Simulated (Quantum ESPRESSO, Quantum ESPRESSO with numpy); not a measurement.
## SnI2 (invented, fluorite type): Seebeck coefficient, 900 K against p-type doping, fitted and tested on a withheld row

System: SnI2 (invented, fluorite type), 1 Sn and 2 I in the cell, space group Fm-3m. Cell as run: a = 5.438, b = 5.438, c = 5.438 Å, angles 60.0, 60.0, 60.0°, 3 atoms. From the study “Carriers in SnI2 (invented, fluorite type)”.

Method: DFT PBEsol, scalar-relativistic, plane waves, PseudoDojo norm-conserving pseudopotentials (Quantum ESPRESSO 7.5). Settings shared by all rows: cutoff 72 Ry. Semilocal functionals usually give gaps that are too small, and light masses that are too light along with them. Spin–orbit coupling is left out, which can shift and split bands of the heavier elements. The structure was built on a prototype and is not known to exist; its stability against other structures was not tested.

Mean of the diagonal.

Computed values, one withheld:

| p-type doping (cm⁻³) | Seebeck coefficient, 900 K (μV/K) |
| --- | --- |
| 1.000e17 | 273.6 |
| 1.000e18 | 749.8 |
| 3.000e18 | 673.2 |
| 1.000e19 | 571.6 |
| 3.000e19 | 477.5 |
| 1.000e20 | ? |
| 3.000e20 | 283.7 |
| 1.000e21 | 191.3 |

Q: What Seebeck coefficient, 900 K should the row at p-type doping = 1.000e20 cm⁻³ hold? Fit a suitable law to the other rows.

**Law.** For a non-degenerate semiconductor the Seebeck coefficient moves by (k/e) ln 10 = 198 μV/K for each decade of carriers, a straight line in log10 n. Only rows with |S| over 200 μV/K (a picked bound, near the onset of degeneracy) and past any maximum of |S| are used. In symbols, S = c0 + c1 log10 n, with Seebeck coefficient, 900 K in μV/K.

**Fit.** Least squares on 4 rows: the means are 19.3578 for log10 n and 501.5 for the value; the sums about the means are Sxx = 2.17065 and Sxy = -422.938. So c1 = Sxy/Sxx = -194.844 and c0 = 501.5 − c1 × 19.3578 = 4273.24.

| p-type doping (cm⁻³) | log10 n | computed | fit | computed − fit |
| --- | --- | --- | --- | --- |
| 3.000e18 | 18.477 | 673.2 | 673.11 | 0.09 |
| 1.000e19 | 19 | 571.6 | 571.20 | 0.40 |
| 3.000e19 | 19.477 | 477.5 | 478.26 | -0.76 |
| 3.000e20 | 20.477 | 283.7 | 283.42 | 0.28 |

The slope is -195 μV/K a decade, 98 % of the non-degenerate 198.

**Prediction.** At p-type doping = 1.000e20 cm⁻³, log10 n = 20, so the law predicts 376.36 μV/K. The computed value is 374.9 μV/K, 1.46 below the prediction (0.4 % of it). The row lies between fitted rows, so this is an interpolation. The miss is 3.2 times the rms residual of the fit, 0.45.

Wall times in the study that this comes from, which may hold more runs than are used here (Quantum ESPRESSO's pw.x, PBEsol, SnI2, 3 atoms, cutoff 72 Ry), all on 4 MPI ranks of Arm Neoverse V1, shared host:

| run | k-mesh | dense mesh | runs | wall time |
| --- | --- | --- | --- | --- |
| SCF | 4×4×4 | – | 1 | 6.8 s |
| cell relaxation | 6×6×6 | – | 1 | 89 s |
| SCF | 6×6×6 | – | 1 | 18 s |
| states at fixed density | 14×14×14 | 14×14×14 | 1 | 59 s |
| bands at fixed density | – | – | 4 | 10 to 86 s each |

Each time is that of one step. Some steps read the files of earlier runs, which need not all be listed here.

[Hosts, paths, dates, database ids (printed as entryN), source tags and the programs' standing remarks are cut or masked in the printed files.]
